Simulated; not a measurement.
**One crystal, many levels of theory: ZrS2 (1T monolayer)**

Aim: the gap of ZrS2 (1T monolayer) at several levels of theory on one structure, with the time that each takes.

Method: density functionals, hybrids and G0W0, plane waves, PAW.

Most raw output is cut from this account.

In doubt: masses and optical values from hybrid runs of this build are listed as unsure, which bears on the screening that GW takes from such a start.

## Step 1: Set-up

The cell holds 3 atoms: 1 Zr and 2 S. Cell: a = 3.611 Å, b = 3.611 Å, c = 28.900 Å, α = 90.0°, β = 90.0°, γ = 120.0°. Vacuum lies along c.

The structure was relaxed with LDA. The runs that relaxed it are not among those shown. The default PAW set here is soft_2. Its files were made with PBE. The Coulomb interaction is cut off across the vacuum.

## Step 2: LDA on the 6×6×1 mesh

Levels along a band path and on the mesh show where this functional puts the band edges.

This step: DFT, LDA, plane waves, PAW.

Input file input.yaml:

```yaml
crystal:
  lattice:
    - [3.6110148621, 0.0, 0.0]
    - [-1.8055074311, 3.127230604, 0.0]
    - [0.0, 0.0, 28.9]
  atoms:
    - { symbol: Zr, position: [0.0, 0.0, 0.5] }
    - { symbol: S, position: [0.3333333333, 0.6666666667, 0.5497185751] }
    - { symbol: S, position: [0.6666666667, 0.3333333333, 0.4502814249] }
  periodic: [true, true, false]
kpoints:
  mp_grid: { grid: [6, 6, 1] }
  band_path:
    path:
      - [0, 0, 0]
      - [0.5, 0, 0]
      - [0.3333333333333, 0.3333333333333, 0]
      - [0, 0, 0]
    npoints: 10
hamiltonian:
  xc: lda
scf:
  occupations: { method: fermi_dirac, width: 0.02 }
  n_extra_bands: 5
output:
  eigenvalues: true
  forces: true
  stress: true
  write_density: true
  write_potential: true
  elf: true
  volumetric_format: npy
```

Launch:

```bash
dft run input.yaml --threads 3 --pin off --max-ram 92160MiB --backend cuda --events-out ev --progress --plain --runs-dir out --devices 1 --max-vram 13GiB
```

It took 11 s on 1 × NVIDIA H100 80GB HBM3 (shared by 6 runs) with 3 threads of AMD EPYC 7R13 (Zen 3), shared host; peak memory 0.95 GiB; 5.3 s of CPU time.

Numbers from this step:

* filled bands: 12
* gap: 0.9785 eV
* valence top at: Γ
* conduction bottom at: M
* least direct gap: 1.556 eV
* cell height: 28.90 Å
* thickness between outer atoms: 2.874 Å
* ionisation potential (top face): 6.502 eV
* electron affinity (top face): 5.524 eV

Over mesh and path the gap is 0.978 eV, from k = Γ to k = (0.500, 0.000, 0.000). The least direct gap found is 1.556 eV, at k = Γ. The program's warnings for this run: xc potential rough in thin density.

## Step 3: LDA+SOC on the 9×9×1 mesh

This run has two-component orbitals with spin-orbit coupling.

This step: DFT, LDA with spin-orbit coupling, plane waves, PAW.

Changes to input.yaml since step 2:

```diff
@@ -11,3 +11,3 @@
 kpoints:
-  mp_grid: { grid: [6, 6, 1] }
+  mp_grid: { grid: [9, 9, 1] }
   band_path:
@@ -23,3 +23,6 @@
   occupations: { method: fermi_dirac, width: 0.02 }
-  n_extra_bands: 5
+  n_extra_bands: 10
+magnetization:
+  noncollinear: true
+  spin_orbit: true
 output:
```

It took 13 s on 1 × NVIDIA H100 80GB HBM3 (shared by 6 runs) with 3 threads; peak memory 1.3 GiB.

Numbers from this step:

| Quantity | Value |
| --- | --- |
| filled bands | 24 |
| gap | 0.9426 eV |
| valence top at | Γ |
| conduction bottom at | M |
| least direct gap | 1.519 eV |
| cell height | 28.90 Å |
| thickness between outer atoms | 2.874 Å |
| ionisation potential (top face) | 6.462 eV |
| electron affinity (top face) | 5.520 eV |

Over mesh and path the gap is 0.943 eV, from k = Γ to k = (0.500, 0.000, 0.000). The least direct gap found is 1.519 eV, at k = Γ. On the 9×9×1 mesh alone the same run gives 0.966 eV, so that mesh misses an edge of LDA+SOC: 0.966 − 0.943 = +0.023 eV. LDA+SOC against LDA: 0.943 − 0.978 = −0.035 eV. The runs also differ in mesh (6×6×1 and 9×9×1), so how much of this comes from spin-orbit coupling alone is not known. The program's warnings for this run: xc potential rough in thin density.

## Step 4: r2SCAN on the 9×9×1 mesh

r2SCAN is a meta-GGA: it depends on the kinetic-energy density as well as on the density and its gradient.

This step: DFT, r2SCAN, plane waves, PAW.

Input file input.yaml:

```yaml
crystal:
  lattice:
    - [3.6110148621, 0.0, 0.0]
    - [-1.8055074311, 3.127230604, 0.0]
    - [0.0, 0.0, 28.9]
  atoms:
    - { symbol: Zr, position: [0.0, 0.0, 0.5] }
    - { symbol: S, position: [0.3333333333, 0.6666666667, 0.5497185751] }
    - { symbol: S, position: [0.6666666667, 0.3333333333, 0.4502814249] }
  periodic: [true, true, false]
kpoints:
  mp_grid: { grid: [9, 9, 1] }
  band_path:
    path: [[0.0, 0.0, 0.0], [0.5, 0.0, 0.0], [0.3333333333, 0.3333333333, 0.0]]
    npoints: 1
hamiltonian:
  xc: r2scan
scf:
  occupations: { method: fixed }
  n_extra_bands: 5
output:
  eigenvalues: true
  forces: true
  stress: true
```

Run time: 12 s. Hardware: 1 × NVIDIA H100 80GB HBM3 (shared by 6 runs) with 3 threads; peak memory 1.4 GiB.

This step gave:

| Quantity | Value |
| --- | --- |
| gap | 1.429 eV |
| valence top at | Γ |
| conduction bottom at | M |
| least direct gap | 2.014 eV |
| ionisation potential (top face) | 6.674 eV |
| electron affinity (top face) | 5.245 eV |

Over mesh and listed points the gap is 1.429 eV, from k = Γ to k = (0.500, 0.000, 0.000). The least direct gap found is 2.014 eV, at k = Γ. On the 9×9×1 mesh alone the same run gives 1.455 eV, so that mesh misses an edge of r2SCAN: 1.455 − 1.429 = +0.026 eV. r2SCAN against LDA: 1.429 − 0.978 = +0.451 eV. The runs also differ in mesh (6×6×1 and 9×9×1) and plane-wave cutoff (420 eV and 500 eV), so how much of this comes from the functional alone is not known.

## Step 5: HSE06 on the 6×6×1 mesh

HSE06 mixes in a quarter of exact exchange at short range.

This step: DFT, HSE06, plane waves, PAW.

Changes to input.yaml since step 4:

```diff
@@ -11,3 +11,3 @@
 kpoints:
-  mp_grid: { grid: [9, 9, 1] }
+  mp_grid: { grid: [6, 6, 1] }
   band_path:
@@ -16,3 +16,3 @@
 hamiltonian:
-  xc: r2scan
+  xc: hse06
 scf:
@@ -20,5 +20,4 @@
   n_extra_bands: 5
+  convergence: { dr2_threshold: 1.0e-10 }
 output:
   eigenvalues: true
-  forces: true
-  stress: true
```

The job ended after 22 s (1 × NVIDIA H100 80GB HBM3 (shared by 6 runs) with 3 threads; peak memory 1.5 GiB; 16 s of CPU time).

This step gave:

* gap: 1.903 eV
* valence top at: Γ
* conduction bottom at: M
* least direct gap: 2.580 eV
* ionisation potential (top face): 6.983 eV
* electron affinity (top face): 5.081 eV
* exact-exchange fraction: 0.25

Over mesh and listed points the gap is 1.903 eV, from k = Γ to k = (0.500, 0.000, 0.000). The least direct gap found is 2.580 eV, at k = Γ. HSE06 against LDA: 1.903 − 0.978 = +0.925 eV, with the same mesh, files and cutoff, and both edges at the same k points.

## Step 6: PBE0 on the 6×6×1 mesh

PBE0 mixes in a quarter of exact exchange at all distances.

This step: DFT, PBE0, plane waves, PAW.

Changes to input.yaml since step 5:

```diff
@@ -16,3 +16,3 @@
 hamiltonian:
-  xc: hse06
+  xc: pbe0
 scf:
@@ -20,3 +20,2 @@
   n_extra_bands: 5
-  convergence: { dr2_threshold: 1.0e-10 }
 output:
```

The job ended after 18 s (1 × NVIDIA H100 80GB HBM3 (shared by 6 runs) with 3 threads; peak memory 1.5 GiB; 17 s of CPU time).

Numbers from this step:

```
gap                             : 2.583 eV
valence top at                  : Γ
conduction bottom at            : M
least direct gap                : 3.260 eV
ionisation potential (top face) : 7.326 eV
electron affinity (top face)    : 4.742 eV
exact-exchange fraction         : 0.25
```

Over mesh and listed points the gap is 2.583 eV, from k = Γ to k = (0.500, 0.000, 0.000). The least direct gap found is 3.260 eV, at k = Γ. PBE0 against HSE06: 2.583 − 1.903 = +0.680 eV, with the same mesh, files and cutoff, and both edges at the same k points.

## Step 7: G0W0@LDA, 6×6×1 mesh, 854 empty bands, screening to 110 eV

G0W0 replaces the xc potential by a self-energy built once from the orbitals of the start. Levels are corrected in the window of bands that the input names, at points of the mesh.

This step: G0W0 on LDA, plane waves, PAW.

Changes to input.yaml since step 6:

```diff
@@ -12,11 +12,12 @@
   mp_grid: { grid: [6, 6, 1] }
-  band_path:
-    path: [[0.0, 0.0, 0.0], [0.5, 0.0, 0.0], [0.3333333333, 0.3333333333, 0.0]]
-    npoints: 1
 hamiltonian:
-  xc: pbe0
+  xc: lda
 scf:
   occupations: { method: fixed }
-  n_extra_bands: 5
-output:
-  eigenvalues: true
+  convergence: { dr2_threshold: 1.0e-10 }
+gw:
+  n_empty_bands: 854
+  ecut_chi: 110.0
+  qp_bands: [v2, c2]
+  qp_kpoints: band_edges
+  screening: { model: contour_deformation }
```

It took 43 s on 1 × NVIDIA H100 80GB HBM3 (shared by 6 runs) with 3 threads; peak memory 2.7 GiB; 66 s of CPU time.

This step gave:

| Item | Value |
| --- | --- |
| bands summed | 866 |
| plane waves in the screening matrix | 823 |
| G0W0 gap over the corrected points | 2.172 eV |
| k of the valence top | 0, 0, 0 |
| k of the conduction bottom | 0, -0.5, 0 |
| starting gap on the mesh | 0.9784 eV |
| Z at the valence top | 0.7033 |
| Z at the conduction bottom | 0.7106 |
| least direct G0W0 gap over the corrected points | 2.894 eV |

Over 6 of 7 irreducible mesh points the G0W0 gap is 2.172 eV, from k = Γ to k = (0.000, -0.500, 0.000). The LDA gap of this run on the mesh is 0.978 eV. The two states that bound the G0W0 gap lie that far apart at the start, so the correction of the gap is 2.172 − 0.978 = +1.194 eV.

## Step 8: G0W0@HSE06, 6×6×1 mesh, 397 empty bands, screening to 66 eV

This step: G0W0 on HSE06, plane waves, PAW.

Changes to input.yaml since step 7:

```diff
@@ -13,9 +13,8 @@
 hamiltonian:
-  xc: lda
+  xc: hse06
 scf:
   occupations: { method: fixed }
-  convergence: { dr2_threshold: 1.0e-10 }
 gw:
-  n_empty_bands: 854
-  ecut_chi: 110.0
+  n_empty_bands: 397
+  ecut_chi: 66.0
   qp_bands: [v2, c2]
```

The job ended after 62 s (1 × NVIDIA H100 80GB HBM3 (shared by 6 runs) with 3 threads; peak memory 2.1 GiB; 68 s of CPU time).

This step gave:

```
bands summed                                    : 409
plane waves in the screening matrix             : 417
G0W0 gap over the corrected points              : 2.662 eV
k of the valence top                            : 0, 0, 0
k of the conduction bottom                      : 0, -0.5, 0
starting gap on the mesh                        : 1.903 eV
Z at the valence top                            : 0.7653
Z at the conduction bottom                      : 0.7720
least direct G0W0 gap over the corrected points : 3.381 eV
```

Over 6 of 7 irreducible mesh points the G0W0 gap is 2.662 eV, from k = Γ to k = (0.000, -0.500, 0.000). The HSE06 gap of this run on the mesh is 1.903 eV. The two states that bound the G0W0 gap lie that far apart at the start, so the correction of the gap is 2.662 − 1.903 = +0.759 eV. G0W0@HSE06 against G0W0@LDA with 409 bands (a further run, in the table below): 2.662 − 2.079 = +0.583 eV, with the same mesh, files and cutoffs, and both edges at the same k points.

## Step 9: All levels together

Each gap is the least one over the points named; times are wall times on shared hosts, not benchmarks. A G0W0 time includes the run's own self-consistent start. Runs with listed points see these and the mesh alone, so an edge that moves elsewhere is missed. Rows marked * are further runs, not shown as steps, whose inputs differ from the G0W0 step on the same start in the columns given; solver thresholds can differ too. Symmetry makes (0.500, 0.000, 0.000) and (0.000, -0.500, 0.000) one point.

```
     level     mesh       files, cutoff  bands summed, screening                            points  gap (eV)  valence top       conduction bottom  least direct gap (eV)     time
       LDA    6×6×1  soft_2 PAW, 420 eV                        -                     mesh and path     0.978            Γ   (0.500, 0.000, 0.000)                  1.556     11 s
   LDA+SOC    9×9×1  soft_2 PAW, 420 eV                        -                     mesh and path     0.943            Γ   (0.500, 0.000, 0.000)                  1.519     13 s
    r2SCAN    9×9×1  soft_2 PAW, 500 eV                        -            mesh and listed points     1.429            Γ   (0.500, 0.000, 0.000)                  2.014     12 s
     HSE06    6×6×1  soft_2 PAW, 420 eV                        -            mesh and listed points     1.903            Γ   (0.500, 0.000, 0.000)                  2.580     22 s
      PBE0    6×6×1  soft_2 PAW, 420 eV                        -            mesh and listed points     2.583            Γ   (0.500, 0.000, 0.000)                  3.260     18 s
 G0W0@LDA*    6×6×1  soft_2 PAW, 420 eV               152, 33 eV    6 of 7 irreducible mesh points     2.025            Γ  (0.000, -0.500, 0.000)                  2.774     11 s
 G0W0@LDA*    6×6×1  soft_2 PAW, 420 eV               409, 66 eV    6 of 7 irreducible mesh points     2.079            Γ  (0.000, -0.500, 0.000)                  2.808     21 s
  G0W0@LDA    6×6×1  soft_2 PAW, 420 eV              866, 110 eV    6 of 7 irreducible mesh points     2.172            Γ  (0.000, -0.500, 0.000)                  2.894     43 s
 G0W0@LDA*    6×6×1  soft_2 PAW, 420 eV             1582, 165 eV    6 of 7 irreducible mesh points     2.226            Γ  (0.000, -0.500, 0.000)                  2.949  1.8 min
 G0W0@LDA*  12×12×1  soft_2 PAW, 420 eV               409, 66 eV  14 of 19 irreducible mesh points     2.182            Γ  (0.000, -0.500, 0.000)                  2.906     69 s
 G0W0@LDA*    3×3×1  soft_2 PAW, 420 eV               409, 66 eV    2 of 3 irreducible mesh points     1.848            Γ   (0.000, 0.333, 0.000)                  2.401     13 s
G0W0@HSE06    6×6×1  soft_2 PAW, 420 eV               409, 66 eV    6 of 7 irreducible mesh points     2.662            Γ  (0.000, -0.500, 0.000)                  3.381     62 s
```

## Step 10: Summary of results

```yaml
lda_over_mesh_and_path: 0.978 eV
lda_soc_over_mesh_and_path: 0.943 eV
r2scan_over_mesh_and_listed_points: 1.429 eV
hse06_over_mesh_and_listed_points: 1.903 eV
pbe0_over_mesh_and_listed_points: 2.583 eV
g0w0_lda_866_bands_6x6x1_over_6_of_7_irreducible_mesh_points: 2.172 eV
g0w0_hse06_over_6_of_7_irreducible_mesh_points: 2.662 eV
known_limits: finite bands, screening cutoff and k mesh; no spin-orbit coupling in G0W0; screening cutoff under 40 eV in some runs; crude mesh
```

**Reading.** The rows run from 0.943 eV (LDA+SOC) to 2.662 eV (G0W0@HSE06). They differ in mesh, plane-wave cutoff, bands and screening cutoff of G0W0 and the points over which the gap was sought as well as in level, so only pairs that share these are like for like. HSE06 against LDA: 1.903 − 0.978 = +0.925 eV, with the same mesh, files and cutoff, and both edges at the same k points. PBE0 against HSE06: 2.583 − 1.903 = +0.680 eV, with the same mesh, files and cutoff, and both edges at the same k points. G0W0@HSE06 against G0W0@LDA with 409 bands: 2.662 − 2.079 = +0.583 eV, with the same mesh, files and cutoffs, and both edges at the same k points. G0W0@LDA (866 bands, 6×6×1) moves the gap of its own start on the mesh by 2.172 − 0.978 = +1.194 eV, between the same two levels. Both edges that LDA shows over mesh and path lie at k points where levels were corrected. Levels at other points were not corrected, so a lower G0W0 gap elsewhere in the zone is not ruled out. G0W0@HSE06 moves the gap of its own start on the mesh by 2.662 − 1.903 = +0.759 eV, between the same two levels. Both edges that HSE06 shows over mesh and listed points lie at k points where levels were corrected. Levels at other points were not corrected, so a lower G0W0 gap elsewhere in the zone is not ruled out. What spin-orbit coupling does to the G0W0 levels was not computed, so no sum with the G0W0 gap is formed. For G0W0@LDA: from 152 bands and 33 eV to 1582 bands and 165 eV the gap moves by 2.226 − 2.025 = +0.201 eV (rung by rung 2.025, 2.079, 2.172, 2.226 eV); bands and screening cutoff rise together, so their parts are not told apart. A line in one over the bands through the two highest rungs gives 2.226 + (2.226 − 2.172) × 866 / (1582 − 866) = 2.291 eV, and through the pair below 2.172 + (2.172 − 2.079) × 409 / (866 − 409) = 2.255 eV. The two differ by 0.036 eV, not under the 0.030 eV asked, so the law does not hold well over these rungs and the limit is not known. The other G0W0 rows are shown at one basis each (409 bands), so their distance from the limit is not known here. With the 12×12×1 mesh in place of the 6×6×1 mesh and all else as in the G0W0@LDA row with 409 bands, the gap differs by 2.182 − 2.079 = +0.103 eV, and that of the start by 0.987 − 0.978 = +0.009 eV. With the 3×3×1 mesh in place of the 6×6×1 mesh and all else as in the G0W0@LDA row with 409 bands, the gap differs by 1.848 − 2.079 = −0.231 eV, and that of the start by 1.088 − 0.978 = +0.110 eV; an edge lies at another k point, so this need not be the shift of one pair of states. For the further run with 409 bands on the 12×12×1 mesh, the program warns: eigensolver not converged. For the further run with 409 bands on the 3×3×1 mesh, the program warns: eigensolver not converged. The G0W0 runs are scalar-relativistic. G0W0 is shown with one set of atomic data (soft_2 PAW), so the error from the files is not known here. A screening cutoff under 40 eV is crude: G0W0@LDA with 152 bands at 33 eV. The 3×3×1 mesh is crude for this cell: the images of its supercell lie only 11 Å apart.

[Paths, hosts, dates, memory and timing lines, banners, echoed tables and standing remarks are left out of the program output.]

[Logs are printed without paths, hosts, clocks, repeated set-up lines and the standing remarks that a program may print on its own settings, such as how far it seeks lower states.]

[Runs of the session that timed out or met a known fault of the program may be left out.]

[Cells called generated may have been cut or substituted from an entry of the Crystallography Open Database or the Materials Project.]

[Hosts, paths, dates, database ids (printed as entryN), source tags and the programs' standing remarks are cut or masked in the printed files.]
